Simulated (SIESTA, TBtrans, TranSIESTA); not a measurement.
# Green-function transport: 5 layers of Cu in Fe(110), on the host's in-plane sites, part 2 of 2

How much does the conductance of 5 layers of Cu in Fe(110), on the host's in-plane sites change when one lead's moments are turned? The current runs along the third cell vector; the first and last atoms are layers of the leads.

SIESTA 5.4.2, TranSIESTA 5.4.2 and TBtrans 5.4.2; LDA, numerical atomic orbitals (SZP), PseudoDojo norm-conserving files converted to PSML; Green functions with half-infinite leads (the session's first sound run).

So far, conductance (G₀): step 4 (T(E) at 0 V, case parallel) 0.326.

## Step 6: The junction at zero bias, case antiparallel

This step: LDA, numerical atomic orbitals (SZP), PseudoDojo norm-conserving files converted to PSML; open system by non-equilibrium Green functions (TranSIESTA 5.4.2).

System of this step: 5 layers of Cu in Fe(110), on the host's in-plane sites, antiparallel. The cell holds 18 atoms: 13 Fe and 5 Cu. Its edges and angles: a = 2.830 Å, b = 2.451 Å, c = 36.660 Å, α = 90.0°, β = 90.0°, γ = 54.7°. Regions: left electrode layer, 4 atoms (4 Fe); scattering region, 10 atoms (5 Fe and 5 Cu); right electrode layer, 4 atoms (4 Fe). The structure's axis is c.

Changed here: antiparallel.

Contents of DEV.fdf:

```
SystemLabel DEV
NumberOfAtoms 18
NumberOfSpecies 2
%block ChemicalSpeciesLabel
  1 26 Fe
  2 29 Cu
%endblock ChemicalSpeciesLabel
LatticeConstant 1.0 Ang
%block LatticeVectors
  2.830000 0.000000 0.000000
  1.415000 2.001112 0.000000
  0.000000 0.000000 36.659719
%endblock LatticeVectors
AtomicCoordinatesFormat Ang
%block AtomicCoordinatesAndAtomicSpecies
  0.000000 0.000000 1.000556 1
  1.415000 0.000000 3.001668 1
  0.000000 0.000000 5.002780 1
  1.415000 0.000000 7.003893 1
  0.000000 0.000000 9.005005 1
  1.415000 0.000000 11.006117 1
  0.000000 0.000000 13.071199 2
  1.415000 0.000000 15.200251 2
  0.000000 0.000000 17.329303 2
  1.415000 0.000000 19.458355 2
  0.000000 0.000000 21.587408 2
  1.415000 0.000000 23.652490 1
  0.000000 0.000000 25.653602 1
  1.415000 0.000000 27.654714 1
  0.000000 0.000000 29.655826 1
  1.415000 0.000000 31.656938 1
  0.000000 0.000000 33.658051 1
  1.415000 0.000000 35.659163 1
%endblock AtomicCoordinatesAndAtomicSpecies
%block DM.InitSpin
  1 2.50
  2 2.50
  3 2.50
  4 2.50
  5 2.50
  6 2.50
  12 -2.50
  13 -2.50
  14 -2.50
  15 -2.50
  16 -2.50
  17 -2.50
  18 -2.50
%endblock DM.InitSpin
XC.Functional LDA
XC.Authors PW92
PAO.BasisSize SZP
PAO.EnergyShift 0.01 Ry
PAO.SplitNorm 0.15
Mesh.Cutoff 300 Ry
ElectronicTemperature 300 K
Spin polarized
MaxSCFIterations 200
SCF.MustConverge true
SCF.DM.Tolerance 0.002
SCF.H.Tolerance 0.03 eV
TS.SCF.DM.Tolerance 0.0001
TS.SCF.H.Tolerance 2.205e-04 Ry
SCF.Mixer.Method Pulay
SCF.Mixer.Weight 0.05
SCF.Mixer.History 10
WriteMullikenPop 1
%block kgrid.MonkhorstPack
  10 0 0 0.0
  0 10 0 0.0
  0 0 2 0.0
%endblock kgrid.MonkhorstPack
%block TS.Elecs
  Left
  Right
%endblock TS.Elecs
%block TS.Elec.Left
  HS ELEC.TSHS
  DM-init bulk
  chemical-potential Left
  semi-inf-direction -A3
  electrode-position 1
  bulk true
  Eta 0.0001 eV
  Out-of-core false
  tbt.Out-of-core false
%endblock TS.Elec.Left
%block TS.Elec.Right
  HS ELECR.TSHS
  DM-init bulk
  chemical-potential Right
  semi-inf-direction +A3
  electrode-position end -1
  bulk true
  Eta 0.0001 eV
  Out-of-core false
  tbt.Out-of-core false
%endblock TS.Elec.Right
%block TS.ChemPots
  Left
  Right
%endblock TS.ChemPots
%block TS.ChemPot.Left
  mu V/2
  contour.eq
    begin
      C-Left
      T-Left
    end
%endblock TS.ChemPot.Left
%block TS.Contour.C-Left
  part circle
  from -130.0 eV + V/2 to -10 kT + V/2
  points 40
  method g-legendre
%endblock TS.Contour.C-Left
%block TS.Contour.T-Left
  part tail
  from prev to inf
  points 10
  method g-fermi
%endblock TS.Contour.T-Left
%block TS.ChemPot.Right
  mu -V/2
  contour.eq
    begin
      C-Right
      T-Right
    end
%endblock TS.ChemPot.Right
%block TS.Contour.C-Right
  part circle
  from -130.0 eV - V/2 to -10 kT - V/2
  points 40
  method g-legendre
%endblock TS.Contour.C-Right
%block TS.Contour.T-Right
  part tail
  from prev to inf
  points 10
  method g-fermi
%endblock TS.Contour.T-Right
TS.Elecs.Neglect.Principal true
TS.Contours.Eq.Pole 2.5 eV
%block TS.Contours.nEq
  neq
%endblock TS.Contours.nEq
%block TS.Contour.nEq.neq
  part line
  from -|V|/2 - 5 kT to |V|/2 + 5 kT
  delta 0.02 eV
  method mid-rule
%endblock TS.Contour.nEq.neq
Diag.ParallelOverK true
SaveElectrostaticPotential true
DM.UseSaveDM true
SolutionMethod transiesta
TS.Voltage 0 eV
TS.SCF.dQ.Converge false
TS.Contours.nEq.Eta 0.005 eV
```

The run is started by

```console
> OMP_NUM_THREADS=1 mpirun -n 4 siesta DEV.fdf > antiparallel.scf0.out
```

The job ended after 8.9 min (4 MPI ranks of Arm Neoverse V1, shared host; peak memory 0.97 GiB).

Numbers from this step:

```yaml
orbitals: 234
excess_charge_of_the_open_region: 0.017 e
```

Mulliken moment by atom:

```
atom  Mulliken moment (μB)
 Fe1                  2.12
 Fe2                  2.12
 Fe3                  2.12
 Fe4                  2.12
 Fe5                  2.16
 Fe6                  2.42
 Cu7                 -0.04
 Cu8                 -0.01
 Cu9                  0.00
Cu10                  0.01
Cu11                  0.04
Fe12                 -2.42
Fe13                 -2.15
Fe14                 -2.12
Fe15                 -2.12
Fe16                 -2.12
Fe17                 -2.12
Fe18                 -2.12
```

The open region is not held to a fixed charge; it ends 0.017 electron over neutrality, which is small.

## Step 7: Transmission at zero bias, case antiparallel

This step: LDA, numerical atomic orbitals (SZP), PseudoDojo norm-conserving files converted to PSML; open system by non-equilibrium Green functions (TBtrans 5.4.2).

Contents of TBT.fdf:

```
TS.Voltage 0 eV
%block TBT.k
  18 0 0 0.0
  0 20 0 0.0
  0 0 1 0.0
%endblock TBT.k
%block TBT.Contour.line
  from -1.02 eV to 1.02 eV
  delta 0.04 eV
  method mid-rule
%endblock TBT.Contour.line
TBT.T.Bulk true
TBT.DOS.Gf true
TBT.T.Eig 0
TBT.Elecs.Eta 0.0001 eV
%include DEV.fdf
```

The run is started by

```console
> OMP_NUM_THREADS=1 mpirun -n 4 tbtrans TBT.fdf > antiparallel.tbt0.out
```

Run time: 80 s. Hardware: 4 MPI ranks; peak memory 0.3 GiB.

This step gave:

```
transmission of spin up   : 0.07844
transmission of spin down : 0.07808
conductance               : 0.08485 G₀
conductance per area      : 1.16e14 S/m²
```

Each spin. Table of transmission by energy, zero at the Fermi level:

```
energy (eV)      up    down
     -1.000   0.194   0.190
     -0.920   0.211   0.204
     -0.880   0.227   0.220
     -0.840   0.246   0.240
     -0.800   0.212   0.208
     -0.720   0.217   0.218
     -0.640   0.223   0.220
     -0.600   0.189   0.188
     -0.520   0.147   0.146
     -0.440   0.116   0.115
     -0.360  0.0976  0.0959
     -0.320  0.0903  0.0900
     -0.240  0.0899  0.0893
     -0.160  0.0857  0.0853
     -0.120  0.0856  0.0857
     -0.040  0.0912  0.0910
      0.000  0.0784  0.0781
      0.040  0.0892  0.0900
      0.120  0.0889  0.0889
      0.160  0.0891  0.0892
      0.240   0.126   0.126
      0.320   0.147   0.147
      0.360   0.160   0.161
      0.440   0.181   0.182
      0.520   0.186   0.187
      0.600   0.215   0.217
      0.640   0.231   0.233
      0.720   0.249   0.252
      0.800   0.266   0.268
      0.880   0.295   0.296
      0.920   0.306   0.306
      1.000   0.327   0.327
```

The conductance is 0.0849 G0, 0.26 times that of the case parallel. Per area that is a resistance of 0.00861 Ω µm².

## Step 8: Magnetoresistance

This step: magnetoresistance from the two alignments (SIESTA post-processed).

The two alignments give the magnetoresistance, (G parallel − G antiparallel) / G antiparallel.

Numbers from this step:

| Property | Result |
| --- | --- |
| conductance, parallel | 0.3263 G₀ |
| conductance, antiparallel | 0.08485 G₀ |
| magnetoresistance | 284.6 % |

## Step 9: What came out

| Quantity | Value |
| --- | --- |
| conductance, parallel | 0.326 G₀ |
| conductance, antiparallel | 0.0849 G₀ |
| magnetoresistance | 285 % |

**Reading.** Turning one lead's moments takes the conductance from 0.326 to 0.0849 G0, a magnetoresistance of (0.3263 − 0.08485) / 0.08485 = 285 %. In the case parallel the junction passes 36 % of what the lead's channels allow. Its spin polarisation (up − down)/(up + down) at the Fermi level is 74 %, and it runs from 67 to 74 % within 0.08 eV. The geometry stands as built, unrelaxed. In the case antiparallel T(E), summed over spins, doesn't run one way near the Fermi level; it lies from 0.16 to 0.18 within 0.08 eV. The transverse mesh and the energy step were not refined, so the conductance is not shown to be converged. TranSIESTA warns that the electrodes have fewer than the 20 k-points along the current that it recommends. The film keeps the host's in-plane lattice and layer stacking, a strained phase that need not be stable. bcc stacking is not the stable structure of Cu, so the film is a hypothetical or metastable phase. Moments are collinear throughout. Of the session's 8 records, 1 is not shown: repeated electrode runs and relaxations, cycles of the same form as earlier ones, some side tests of settings, or summaries that rest on unsound runs.

[Logs are printed without paths, hosts, clocks, repeated set-up lines and the standing remarks that a program may print on its own settings, such as how far it seeks lower states.]

[Hosts, paths, dates, database ids (printed as entryN), source tags and the programs' standing remarks are cut or masked in the printed files.]
